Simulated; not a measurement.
Entries from a set of simulations; values are calculated unless marked as measured.

```json
{"subject": "Y3Zn, from a guessed structure to a relaxed one", "lattice_ang": [[4.6828, -0.0, -0.0], [-0.0, 4.6828, -0.0], [-0.0, -0.0, 4.6828]], "atoms": [["Y", 0.5, 0.5, 1.0], ["Y", 0.5, 1.0, 0.5], ["Y", 0.0, 0.5, 0.5], ["Zn", 1.0, 0.0, 0.0]], "method": "DFT, PBEsol, plane-wave PAW, files of the set soft_1, scalar-relativistic, no spin, cell and ions relaxed at zero pressure; PAW set soft_1 (and 1 further level or step)", "program": "unnamed code", "settings_of_one_run": "cutoff 420 eV, 6×6×6 k-mesh, Fermi-Dirac occupations, smearing width 0.05 eV, PAW set soft 1", "cost": "2 runs, 7.3 s in all on 4 threads of Arm Neoverse V1, shared host (the runs of this entry)", "notes": "Bands cross the Fermi level, so it is a metal or semimetal at this level. The electron count is odd, which forces that without spin polarisation or a larger cell.", "results": {"space_group_relaxed": "Pm-3m", "conventional_cell": "a = 4.683, b = 4.683, c = 4.683 Å; α = 90.0°, β = 90.0°, γ = 90.0°", "volume_per_atom": "25.67 Å³ (guess 24.73)"}}
```

```json
{"subject": "Be3Si2: relaxing a made-up structure", "lattice_ang": [[3.8322, 0.0, 0.0], [-1.9161, 3.3188, 0.0], [0.0, 0.0, 4.5112]], "atoms": [["Si", 1.0, 1.0, 0.0], ["Si", 0.3333, 0.6667, 0.5], ["Be", 0.3333, 0.6667, 0.0], ["Be", 0.6667, 0.3333, 0.2562], ["Be", 0.6667, 0.3333, 0.7438]], "method": "DFT, PBEsol, plane-wave PAW, files of the set soft_1, scalar-relativistic, no spin, cell and ions relaxed at zero pressure; PAW set soft_1 (and 1 further level or step)", "program": "unnamed code", "settings_of_one_run": "cutoff 420 eV, 8×8×6 k-mesh, Fermi-Dirac occupations, smearing width 0.05 eV, PAW set soft 1", "cost": "2 runs, 7.3 s in all on 4 threads of Arm Neoverse V1, shared host (the runs of this entry)", "notes": "Bands cross the Fermi level, so it is a metal or semimetal at this level.", "results": {"space_group_relaxed": "P-6m2", "conventional_cell": "a = 3.832, b = 3.832, c = 4.511 Å; α = 90.0°, β = 90.0°, γ = 120.0°", "volume_per_atom": "11.47 Å³ (guess 10.74)"}}
```

```json
{"subject": "A hypothetical structure for Hf2Pt", "lattice_ang": [[0.0, 3.1932, 3.1932], [3.1932, -0.0, 3.1932], [3.1932, 3.1932, -0.0]], "atoms": [["Pt", 0.0, 1.0, 1.0], ["Hf", 0.75, 0.75, 0.75], ["Hf", 0.25, 0.25, 0.25]], "method": "DFT, PBEsol, plane-wave PAW, files of the set soft_1, scalar-relativistic, no spin, cell and ions relaxed at zero pressure; PAW set soft_1 (and 1 further level or step)", "program": "unnamed code", "settings_of_one_run": "cutoff 420 eV, 8×8×8 k-mesh, Fermi-Dirac occupations, smearing width 0.05 eV, PAW set soft 1", "cost": "2 runs, 11 s in all on 4 threads of Arm Neoverse V1, shared host (the runs of this entry)", "notes": "Bands cross the Fermi level, so it is a metal or semimetal at this level. Spin-orbit coupling is left out, which can matter for elements this heavy. The runs have no spin, and magnetism wasn’t tested.", "results": {"space_group_relaxed": "Fm-3m", "conventional_cell": "a = 6.386, b = 6.386, c = 6.386 Å; α = 90.0°, β = 90.0°, γ = 90.0°", "volume_per_atom": "21.71 Å³ (guess 19.79)"}}
```

[Logs are printed without paths, hosts, clocks, repeated set-up lines and the standing remarks that a program may print on its own settings, such as how far it seeks lower states.]

[Hosts, paths, dates, database ids (printed as entryN), source tags and the programs' standing remarks are cut or masked in the printed files.]
